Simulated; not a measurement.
# Y/SnS2/Y: the effect of an inserted layer, part 5 of 6

Aim: how does a layer inserted at one face change the conductance of Y/SnS2/Y? Both electrodes are Y hcp(0001); the barrier is SnS2 1T layers (two layers in the relaxed core). In the first transport cell, after relaxation, the nearest pair of electrode and barrier is Y–S at 2.57 Å, along the normal, at the lower face and Y–S at 2.57 Å, along the normal, at the upper one. Added layers are forced onto the same net, whatever their own spacing. All share a net of side 3.68 Å, which strains the lower electrode by +0.5 % and the barrier by +0.0 %, against typed lattice constants near PBE's. The first steps treat the bulk electrodes alone.

PBE+D3(BJ) DFT, plane waves, PAW files (the session's first sound run).

So far, transmission at the Fermi level (a spin, zone mean): step 4 (transmission over a wide range of energy, inserted clean, atomic planes in the …) 0.267; step 5 (conductance, inserted clean, atomic planes in the barrier 6) 0.297. Also channels of the lower lead: step 4 1.54; step 5 1.51.

## 7. The open system: T(E), inserted 1 monolayer of Ag at the left face, gap between the electrodes 16.21 Å

This step: PBE DFT, plane waves, PAW files; ballistic transmission by layer matching between semi-infinite leads.

System of this step: Y/1 monolayer of Ag/SnS2/Y. The cell holds 29 atoms: 22 Y, 1 Ag, 4 S and 2 Sn. Cell: a = 3.680 Å, b = 3.680 Å, c = 85.895 Å, α = 90.0°, β = 90.0°, γ = 120.0°. Regions: left electrode, 11 atoms (11 Y); barrier, 7 atoms (1 Ag, 4 S and 2 Sn); right electrode, 11 atoms (11 Y). Vacuum lies along c.

A wide window again for the changed junction, to set beside the clean one.

input.yaml

```yaml
crystal:
  lattice:
    - [3.68, 0.0, 0.0]
    - [-1.84, 3.1869734859, 0.0]
    - [0.0, 0.0, 85.8951436126]
  atoms:
    - { symbol: "Y", position: [0.0, 0.0, 0.0814947121] }
    - { symbol: "Y", position: [0.33333333, 0.66666667, 0.1138361517] }
    - { symbol: "Y", position: [0.0, 0.0, 0.1461775914] }
    - { symbol: "Y", position: [0.33333333, 0.66666667, 0.178519031] }
    - { symbol: "Y", position: [0.0, 0.0, 0.2108604707] }
    - { symbol: "Y", position: [0.33333333, 0.66666667, 0.2432019103] }
    - { symbol: "Y", position: [0.0, 0.0, 0.2755433499] }
    - { symbol: "Y", position: [0.33333333, 0.66666667, 0.3078847896] }
    - { symbol: "Y", position: [0.0, 0.0, 0.3402262292] }
    - { symbol: "Y", position: [0.33333333, 0.66666667, 0.3725676689] }
    - { symbol: "Y", position: [0.0, 0.0, 0.4060473459] }
    - { symbol: Ag, position: [0.33333333, 0.66666667, 0.4311512335] }
    - { symbol: S, position: [0.33333333, 0.66666667, 0.4604009882] }
    - { symbol: Sn, position: [0.0, 0.0, 0.4783147988] }
    - { symbol: S, position: [0.66666667, 0.33333333, 0.4953309464] }
    - { symbol: S, position: [0.33333333, 0.66666667, 0.5284724168] }
    - { symbol: Sn, position: [0.0, 0.0, 0.5455117812] }
    - { symbol: S, position: [0.66666667, 0.33333333, 0.5647676904] }
    - { symbol: "Y", position: [0.66666667, 0.33333333, 0.5947297311] }
    - { symbol: "Y", position: [0.0, 0.0, 0.6274323311] }
    - { symbol: "Y", position: [0.66666667, 0.33333333, 0.6597737708] }
    - { symbol: "Y", position: [0.0, 0.0, 0.6921152104] }
    - { symbol: "Y", position: [0.66666667, 0.33333333, 0.7244566501] }
    - { symbol: "Y", position: [0.0, 0.0, 0.7567980897] }
    - { symbol: "Y", position: [0.66666667, 0.33333333, 0.7891395293] }
    - { symbol: "Y", position: [0.0, 0.0, 0.821480969] }
    - { symbol: "Y", position: [0.66666667, 0.33333333, 0.8538224086] }
    - { symbol: "Y", position: [0.0, 0.0, 0.8861638483] }
    - { symbol: "Y", position: [0.66666667, 0.33333333, 0.9185052879] }
kpoints:
  mp_grid: { grid: [8, 8, 1] }
scf:
  occupations: { method: fermi_dirac, width: 0.1 }
  max_iter: 150
hamiltonian:
  xc: pbe
output:
  transmission:
    kmesh: [12, 12]
    e_range: [-2, 3]
    de: 0.1
    leads: [[4, 6], [23, 25]]
  dos: { projected: true, e_range: [-6, 5], de: 0.05 }
  write_potential: true
  write_density: true
  volumetric_format: npy
  elf: true
```

Run with:

```sh
dft run input.yaml --threads 4 --pin off --max-ram 10240MiB --backend cpu --events-out ev --progress --plain --runs-dir out
```

Numbers of over 12 decimals in the logs are rounded to 6 here.

Output:

```text
[...]
Crystal: 29 atoms, lattice volume = 1007.384 Å³
Basis set: ecut = 420 eV, 19703 PW (Γ)
Bands: 188, of which v1, the nominal top of the filled ones, is band 157 counted from 1 (156 counted from 0)
Symmetry: 6 space group operations
[...]
k-points: 10 of 64 (time reversal used)
[...]
SCF iter   1: F=—  HF=-107920.609862 eV  |F-HF|=—  |Δ(HF+E_count)|=         —  Δρ=9.94e-3  dr2=7.76e2  ethr=1.77e-3  ⟨swp⟩=9.9  Hψ=8135  notcnv=0
[...]
SCF iter  11: F=-107919.594890 eV  HF=-107919.594890 eV  |F-HF|=3.88e-8  |Δ(HF+E_count)|=   8.29e-9  Δρ=8.94e-7  dr2=4.69e-8  ethr=3.19e-11  ⟨swp⟩=28.3  Hψ=6661  notcnv=0
SCF 1 converged in 11 iterations: F = -107919.594890 eV  dr2 = 4.69e-8
[...]
transmission: 162 of 1615 steps passed
transmission: 323 of 1615 steps passed
[...]
transmission: 1615 of 1615 steps passed
[...]
SCF converged after 11 iterations
Free energy (F): -107919.594890 eV
[...]
Internal energy: -107918.156637 eV  (E = F + TS)
E sigma→0 (E₀):  -107918.875763 eV
Entropy (-TS):   -1.438253 eV (-49.595 meV/atom)
Fermi energy:    7.665044 eV
[...]
--- Band table (eV; the first three rows and the last of 10) ---
  k-point 0: bands = [... 153 lower, 8.6482, 8.6584, 8.6844, 8.6965, 8.7773, 8.7877, 8.8083, 8.9341, ... 27 higher]
  k-point 1: bands = [... 153 lower, 8.2871, 8.3676, 8.3771, 8.4120, 8.4455, 8.5662, 8.6432, 8.6919, ... 27 higher]
  k-point 2: bands = [... 153 lower, 7.7001, 7.7713, 7.8405, 7.9278, 8.0071, 8.0101, 8.0221, 8.0554, ... 27 higher]
  k-point 9: bands = [... 153 lower, 7.3360, 7.3564, 7.3582, 7.3984, 7.4574, 7.5335, 7.5459, 7.5663, ... 27 higher]
--- Transmission ---
  basis      : 109 plane waves across, 85 finite elements along
  points     : 19, standing for a mesh of 12 x 12
[...]
channels       : 1.541667e0 a spin
[...]
slowest decay  : 0.1570 /Å at (0.1667, 0.0000)
[...]
channels       : 1.541667e0 a spin
[...]
slowest decay  : 0.1572 /Å at (0.1667, 0.0000)
  junction   : crystal 0 to crystal 1, 21.58 to 62.92 Å
    transmission   : 6.001845e-2 a spin
[...]
```

The job ended after 3.4 min (4 threads of Arm Neoverse V2, shared host; peak memory 4.5 GiB; 12 min of CPU time).

This step gave:

```yaml
free_energy: -107919.5949 eV
fermi_energy: 7.665 eV
transmission_at_the_fermi_level_a_spin_zone_mean: 0.06002
channels_of_the_lower_lead: 1.542
channels_of_the_upper_lead: 1.542
potential_step_in_the_lower_lead: 10.3 meV
potential_step_in_the_upper_lead: 10.4 meV
```

One spin. Transmission, zone mean against energy, zero at the Fermi level:

energy (eV), transmission, zone mean and a bar:
```
    -2.00      0.113 ###########################
    -1.90      0.124 ##############################
    -1.80      0.037 #########
    -1.50      0.003 #
    -1.30      0.002 
    -1.00      0.001 
    -0.80      0.001 
    -0.60      0.073 ##################
    -0.30      0.031 #######
    -0.20      0.100 ########################
    -0.10      0.068 ################
     0.00      0.060 ##############
     0.10      0.072 #################
     0.40      0.010 ##
     0.60      0.007 ##
     0.90      0.053 #############
     1.10      0.032 ########
     1.30      0.013 ###
     1.60      0.028 #######
     1.80      0.025 ######
     2.00      0.013 ###
     2.30      0.002 
     2.50      0.004 #
     2.80      0.003 #
     3.00      0.009 ##
```

One spin. The open channels, zone mean, lower lead = upper lead by energy, zero at the Fermi level:

```
energy (eV)  open channels, zone mean, lower lead = upper lead
      -2.00                                              0.632
      -1.80                                              0.674
      -1.50                                              0.812
      -1.30                                              0.771
      -1.00                                              0.625
      -0.80                                              0.417
      -0.60                                              0.396
      -0.30                                               1.02
      -0.10                                               1.38
       0.00                                               1.54
       0.10                                               1.67
       0.40                                                0.5
       0.60                                              0.486
       0.90                                               0.75
       1.10                                              0.708
       1.30                                               1.38
       1.60                                               1.28
       1.80                                               1.15
       2.00                                               1.10
       2.30                                               1.04
       2.50                                               1.05
       2.80                                               1.09
       3.00                                               1.01
```

Transmission over k1 and k2. At 0.0000 eV from the Fermi level; zeros and values more than six decades under the largest are shown at that floor.

log10 of the mean of each cell; the least values stand at a floor. Values, 12 rows by 12 columns:
```
-1.6 -0.6 -0.5 -2.2 -2.2 -0.5 -0.6 -1.6 -3.1 -2.0 -2.0 -3.1
-1.0 -0.5 -0.8 -2.0 -5.0 -2.0 -0.8 -0.5 -1.0 -2.0 -6.5 -2.0
-1.1 -2.2 -2.0 -2.2 -3.5 -3.5 -2.2 -2.0 -2.2 -1.1 -2.0 -2.0
-1.0 -2.2 -5.0 -3.5 -6.5 -6.5 -6.5 -3.5 -5.0 -2.2 -1.0 -3.1
-1.6 -0.5 -2.0 -3.5 -6.5 -6.5 -6.5 -6.5 -3.5 -2.0 -0.5 -1.6
-1.8 -0.6 -0.8 -2.2 -6.5 -6.5 -6.5 -6.5 -6.5 -2.2 -0.8 -0.6
-1.6 -1.6 -0.5 -2.0 -3.5 -6.5 -6.5 -6.5 -6.5 -3.5 -2.0 -0.5
-1.0 -3.1 -1.0 -2.2 -5.0 -3.5 -6.5 -6.5 -6.5 -3.5 -5.0 -2.2
-1.1 -2.0 -2.0 -1.1 -2.2 -2.0 -2.2 -3.5 -3.5 -2.2 -2.0 -2.2
-1.0 -2.0 -6.5 -2.0 -1.0 -0.5 -0.8 -2.0 -5.0 -2.0 -0.8 -0.5
-1.6 -3.1 -2.0 -2.0 -3.1 -1.6 -0.6 -0.5 -2.2 -2.2 -0.5 -0.6
-1.8 -1.6 -1.0 -1.1 -1.0 -1.6 -1.8 -1.6 -1.0 -1.1 -1.0 -1.6
```
Columns: k1 (b1) from -0.5 to 0.417; rows upwards: k2 (b2) from -0.5 to 0.417.

Open channels of the lower lead over k1 and k2. At 0.0000 eV from the Fermi level.

Ten even steps from '_' (0.00) to '@' (2.00):
```
@@@@@@@@@@@@@@@@@@@@@@@@
@@@@++++++++++@@@@@@__@@
@@@@++@@@@@@@@++@@@@@@@@
@@@@++@@______@@++@@@@@@
@@@@++@@________@@++@@@@
@@@@++@@__________@@++@@
@@@@@@++@@________@@++@@
@@@@@@@@++@@______@@++@@
@@@@@@@@@@++@@@@@@@@++@@
@@@@__@@@@@@++++++++++@@
@@@@@@@@@@@@@@@@@@@@@@@@
@@@@@@@@@@@@@@@@@@@@@@@@
```
Columns: k1 (b1) from -0.5 to 0.417; rows upwards: k2 (b2) from -0.5 to 0.417.

Projected DOS an atom over height of the atomic layer and energy from the Fermi level. Layers: Y Y Y Y Y Y Y Y Y Y Y Ag S Sn S S Sn S Y Y Y Y Y Y Y Y Y Y Y; projections on atoms miss part of the total, and the computed bands can run out at the top of the range; a column is the mean of 2 neighbouring layers, the last of those left over.

Ten even steps from '0' (0.0 states/eV) to '9' (7.4 states/eV), each cell a mean:
```
222221000222223
222221000222223
221121000111122
011110000111110
111110000111111
111110000111111
111110000111111
111110010011110
000000110000000
000000121000000
000000010000000
000000010000000
000000010000000
000000010000000
000003011000000
000004011000000
000009011000000
000001000000000
000001000000000
000000000000000
000000000000000
000000000000000
```
Columns: height of the atomic layer (Å) from 8.39 to 78.9 (not evenly spaced); rows upwards: energy from the Fermi level (eV) from -6 to 0.35.

Electrostatic potential energy in the ca plane at fractional y = 0.667, with atoms of Y and Ag and S within 0.2 Å of it. With pseudopotentials it is smooth inside the atoms' cores, unlike the true potential.

Ten even steps from '0' (-32 eV) to '9' (12 eV), each cell a mean:
```
89999876678999999999998767788899999999876788
99999876678999999999998766788899999999876678
88999877788999999999998777888899999999877788
67899888889887789998888888899999999888888889
14789998999743368974347889999999998533689999
00589999998510037850004899999999996110389999
00489999998400026840202799999999994021179999
01589999998510137851004899999999996100489999
24789988899753468985457888999999998645788999
77899887889988899999888888889999999988888889
```
Columns run along c (16.0 Å, from fractional 0.38 to 0.56 of the cell; values clipped at the 3rd and 97th percentile), rows up along a (3.7 Å). Atoms in or near the plane, at fractional coordinates: Ag at (0.43, 0.33), S at (0.46, 0.33), S at (0.53, 0.33).

ELF in the ca plane at fractional y = 0.667, with atoms of Y and Ag and S within 0.2 Å of it. It is the smooth field of the valence electrons, not physical close to the nuclei.

Ten even steps from '0' (0.02) to '9' (0.88), each cell a mean:
```
57886200122222224788751013211211132112112211
68887300001122234788851023311111233111113321
57876200234332224677751012211211122112112211
35553004788753222455531001112431111124311111
12210027999985211122211111235653111356531123
00000059963786200000001124567876433578753346
00000069940486200000001235678886434688864347
00000059975786200000000123467775323578753235
12220027999975211122211011234653111246521113
45653003678753223466531001112331111123211111
```
Columns run along c (16.0 Å, from fractional 0.49 to 0.67 of the cell), rows up along a (3.7 Å). Atoms in or near the plane, at fractional coordinates: S at (0.53, 0.33).

Valence density in the ca plane at fractional y = 0.667, with atoms of Y and Ag and S within 0.2 Å of it. It is the smooth field of the valence electrons, not physical close to the nuclei.

Ten even steps from '0' (0.0 e/Å³) to '9' (1.0 e/Å³), each cell a mean:
```
33321000001112322332110012210001232100012221
44421000000112333343210013321001233100013321
33321000001112222232110012210001122100012221
11110000134322111111100001110000111000001110
00000001589742100000000000000000000000000000
00000003897962100000000000000000000000000000
00000014972973100000000000000000000000000000
00000003898962100000000000000000000000000000
00000001478742100000000000000000000000000000
12110000123322111111100001110000111000001110
```
Columns run along c (16.0 Å, from fractional 0.49 to 0.67 of the cell), rows up along a (3.7 Å). Atoms in or near the plane, at fractional coordinates: S at (0.53, 0.33).

At the Fermi level the transmission is 0.060, as a zone mean for one spin on this coarse mesh. In the worse lead the potential repeats within 10 meV, which the program lets pass.

## 8. Conductance, inserted 1 monolayer of Ag at the left face, gap between the electrodes 16.21 Å

The conductance of the changed junction, on the mesh and energies of the first conductance run.

Edit input.yaml of step 7 so:

```diff
@@ -44,10 +44,5 @@
   transmission:
-    kmesh: [12, 12]
-    e_range: [-2, 3]
-    de: 0.1
+    kmesh: [30, 30]
+    e_range: [-0.26, 0.27]
+    de: 0.0375
     leads: [[4, 6], [23, 25]]
-  dos: { projected: true, e_range: [-6, 5], de: 0.05 }
-  write_potential: true
-  write_density: true
-  volumetric_format: npy
-  elf: true
```

Output:

```text
[...]
Crystal: 29 atoms, lattice volume = 1007.384 Å³
Basis set: ecut = 420 eV, 19703 PW (Γ)
Bands: 188, of which v1, the nominal top of the filled ones, is band 157 counted from 1 (156 counted from 0)
Symmetry: 6 space group operations
[...]
k-points: 10 of 64 (time reversal used)
[...]
SCF iter   1: F=—  HF=-107920.609862 eV  |F-HF|=—  |Δ(HF+E_count)|=         —  Δρ=9.94e-3  dr2=7.76e2  ethr=1.77e-3  ⟨swp⟩=9.9  Hψ=8135  notcnv=0
[...]
SCF iter  11: F=-107919.594890 eV  HF=-107919.594890 eV  |F-HF|=3.88e-8  |Δ(HF+E_count)|=   8.29e-9  Δρ=8.94e-7  dr2=4.69e-8  ethr=3.19e-11  ⟨swp⟩=28.3  Hψ=6661  notcnv=0
SCF 1 converged in 11 iterations: F = -107919.594890 eV  dr2 = 4.69e-8
[...]
transmission: 720 of 7098 steps passed
transmission: 1422 of 7098 steps passed
[...]
transmission: 7098 of 7098 steps passed
SCF converged after 11 iterations
Free energy (F): -107919.594890 eV
[...]
Internal energy: -107918.156637 eV  (E = F + TS)
E sigma→0 (E₀):  -107918.875763 eV
Entropy (-TS):   -1.438253 eV (-49.595 meV/atom)
Fermi energy:    7.665044 eV
[...]
--- Band table (eV; the first three rows and the last of 10) ---
  k-point 0: bands = [... 153 lower, 8.6482, 8.6584, 8.6844, 8.6965, 8.7773, 8.7877, 8.8083, 8.9341, ... 27 higher]
  k-point 1: bands = [... 153 lower, 8.2871, 8.3676, 8.3771, 8.4120, 8.4455, 8.5662, 8.6432, 8.6919, ... 27 higher]
  k-point 2: bands = [... 153 lower, 7.7001, 7.7713, 7.8405, 7.9278, 8.0071, 8.0101, 8.0221, 8.0554, ... 27 higher]
  k-point 9: bands = [... 153 lower, 7.3360, 7.3564, 7.3582, 7.3984, 7.4574, 7.5335, 7.5459, 7.5663, ... 27 higher]
--- Transmission ---
  basis      : 109 plane waves across, 78 finite elements along
  points     : 91, standing for a mesh of 30 x 30
[...]
filled         : 4.2 meV under the level at which it is neutral
    channels       : 1.513333e0 a spin
[...]
slowest decay  : 0.0424 /Å at (0.1667, 0.0667)
[...]
filled         : 4.8 meV under the level at which it is neutral
    channels       : 1.513333e0 a spin
[...]
slowest decay  : 0.0433 /Å at (0.1667, 0.0667)
  junction   : crystal 0 to crystal 1, 21.58 to 62.92 Å
    transmission   : 7.436770e-2 a spin
[...]
resistance     : 1.8985e-2 Ω µm² beyond half of each lead's own
```

It took 9.4 min on 4 threads; peak memory 4.1 GiB.

Numbers from this step:

```
transmission at the Fermi level (a spin, zone mean) : 0.07437
channels of the lower lead                          : 1.513
channels of the upper lead                          : 1.513
ballistic conductance of the upper lead             : 9.88e14 S/m²
junction conductance                                : 5.00e13 S/m²
error estimates by source, in the log's order       : 0.4, 0.1, 15.3, 17.3, 0.9 %
resistance-area product beyond the leads            : 0.01898 Ω um²
```

One spin. Transmission, zone mean against energy, zero at the Fermi level:

| energy (eV) | transmission, zone mean |
| --- | --- |
| -0.260 | 0.0620 |
| -0.223 | 0.0864 |
| -0.185 | 0.0810 |
| -0.147 | 0.0772 |
| -0.110 | 0.0859 |
| -0.072 | 0.0876 |
| -0.035 | 0.0810 |
| 0.003 | 0.0744 |
| 0.040 | 0.0690 |
| 0.077 | 0.0672 |
| 0.115 | 0.0713 |
| 0.152 | 0.0726 |
| 0.190 | 0.0677 |
| 0.228 | 0.0475 |
| 0.265 | 0.0270 |

One spin. Open channels, zone mean against energy, zero at the Fermi level:

```
energy (eV)  lower lead  upper lead
     -0.260        1.11        1.11
     -0.223        1.23        1.23
     -0.185        1.28        1.26
     -0.147        1.29        1.29
     -0.110        1.35        1.35
     -0.072        1.43        1.43
     -0.035        1.45        1.45
      0.003        1.51        1.51
      0.040         1.5         1.5
      0.077        1.55        1.55
      0.115        1.57        1.57
      0.152        1.57        1.56
      0.190        1.51        1.49
      0.228        1.29        1.29
      0.265       0.827       0.827
```

Transmission over k1 and k2. At 0.0025 eV from the Fermi level; zeros and values more than six decades under the largest are shown at that floor.

log10 of the mean of each cell; the least values stand at a floor. Values, 12 rows by 16 columns:
```
-1.4 -0.7 -0.4 -1.0 -1.9 -1.4 -0.8 -0.5 -0.9 -1.5 -2.4 -1.7 -1.4 -1.6 -2.4 -2.3
-1.0 -0.3 -0.2 -0.9 -2.1 -2.9 -1.5 -0.6 -0.3 -0.5 -1.1 -1.7 -2.4 -3.1 -2.4 -1.9
-1.1 -1.3 -1.3 -1.5 -2.1 -3.4 -3.4 -2.1 -1.4 -1.2 -1.3 -1.2 -1.3 -1.9 -2.4 -1.3
-1.1 -2.0 -2.9 -2.9 -3.1 -4.4 -6.0 -4.2 -3.1 -2.9 -3.0 -2.5 -1.4 -1.2 -2.3 -1.7
-1.0 -0.7 -1.4 -2.7 -3.9 -6.0 -6.0 -6.0 -6.0 -6.0 -4.0 -2.8 -1.5 -0.7 -1.0 -2.2
-1.4 -0.4 -0.4 -1.4 -2.6 -6.0 -6.0 -6.0 -6.0 -6.0 -6.0 -2.9 -1.5 -0.5 -0.3 -1.3
-1.7 -1.1 -0.3 -0.9 -2.0 -3.5 -6.0 -6.0 -6.0 -6.0 -6.0 -4.2 -2.4 -1.2 -0.4 -0.6
-1.5 -2.3 -1.1 -1.0 -2.2 -3.6 -3.9 -6.0 -6.0 -6.0 -6.0 -6.0 -3.7 -2.9 -1.6 -0.9
-1.1 -1.9 -2.0 -1.1 -1.5 -2.2 -2.3 -2.1 -2.6 -3.6 -4.2 -3.1 -2.3 -2.2 -2.3 -1.8
-1.1 -1.8 -3.1 -2.1 -1.3 -1.1 -0.9 -0.7 -1.2 -2.0 -3.3 -2.8 -1.6 -1.0 -0.7 -0.9
-1.7 -2.4 -2.4 -2.3 -2.1 -2.3 -1.2 -0.4 -0.2 -0.6 -1.5 -2.5 -1.5 -0.4 -0.2 -0.6
-1.8 -1.9 -1.5 -1.1 -1.2 -1.3 -1.8 -1.6 -1.2 -0.8 -1.0 -1.2 -1.2 -0.8 -0.9 -1.3
```
Columns: k1 (b1) from -0.5 to 0.467; rows upwards: k2 (b2) from -0.5 to 0.467.

G = 5.0e13 S/m² (1/G = 0.0200 Ω µm²), 0.26 times the clean junction. The largest error estimate is 17 %, from the leads' potential steps. In the worse lead the potential repeats within 10 meV, which the program lets pass, though it still puts 17 % of error on the junction's conductance through them.

(Part 5 of 6 ends here.)

[Logs are printed without paths, hosts, clocks, repeated set-up lines and the standing remarks that a program may print on its own settings, such as how far it seeks lower states.]

[Hosts, paths, dates, database ids (printed as entryN), source tags and the programs' standing remarks are cut or masked in the printed files.]
